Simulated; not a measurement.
**(GaAs)2(ZnSe)2 [001] superlattice, started as zinc blende: phonons and vibrational spectra**

It takes space group Pmm2 (No. 25, orthorhombic). Conventional cell: a = 3.997 Å, b = 4.033 Å, c = 11.253 Å, α = 90.00°, β = 90.00°, γ = 90.00°. Nearest to As lie 4 Ga at 2.41 to 2.49 Å. Nearest to As lie 2 Zn at 2.39 Å and 2 Ga at 2.42 Å. Nearest to Ga lie 2 As at 2.41 Å and 2 Se at 2.51 Å. Nearest to Ga lie 4 As at 2.42 to 2.49 Å. Nearest to Se lie 4 Zn at 2.41 to 2.50 Å. Se has 2 Zn at 2.49 Å and 2 Ga at 2.51 Å nearest. Farther neighbours and most contacts between anions are not listed.

```
As Ga Se Zn
1.0
     2.82620    2.82620    0.00000
    -2.85186    2.85186    0.00000
     0.00000    0.00000   11.25322
As Ga Se Zn
2 2 2 2
Direct
  0.50000 0.00000 0.12686
  0.00000 0.50000 0.37745
  0.00000 0.00000 0.00663
  0.50000 0.50000 0.25621
  0.50000 0.00000 0.62516
  0.00000 0.50000 0.87351
  0.00000 0.00000 0.49208
  0.50000 0.50000 0.74210
```

```
method                                                  : DFT PBEsol, scalar-relativistic, plane waves, PAW
program                                                 : unnamed code
settings of one run                                     : cutoff 420 eV, 8×8×4 k-mesh, Gaussian occupations, smearing width 0.01 eV
cost                                                    : 4 runs, 18 min in all on 4 threads of Arm Neoverse V1, shared host (the runs of this entry)
notes                                                   : The structure was built from a prototype and need not be the compound’s stable phase. The starting cell was built on a prototype and not taken from a measurement, so the phase need not exist. These are harmonic frequencies at zero temperature: anharmonic shifts, linewidths and thermal expansion are left out.
space group after relaxation (within 0.01 Å)            : Pmm2
volume per atom                                         : 22.7 Å³
gap on the k-mesh                                       : 0.181 eV
highest optical mode at the zone centre (no LO-TO term) : 279 cm⁻¹
lowest optical zone-centre mode                         : 56.4 cm⁻¹
imaginary modes at Γ (the only wavevector solved)       : none
```

The structure is stable against zone-centre distortions, since no mode there is imaginary; other wavevectors were not solved, so zone-boundary instabilities are untested. Without the field, the optical modes at Γ span 56 to 279 cm⁻¹.

[Logs are printed without paths, hosts, clocks, repeated set-up lines and the standing remarks that a program may print on its own settings, such as how far it seeks lower states.]

[Hosts, paths, dates, database ids (printed as entryN), source tags and the programs' standing remarks are cut or masked in the printed files.]
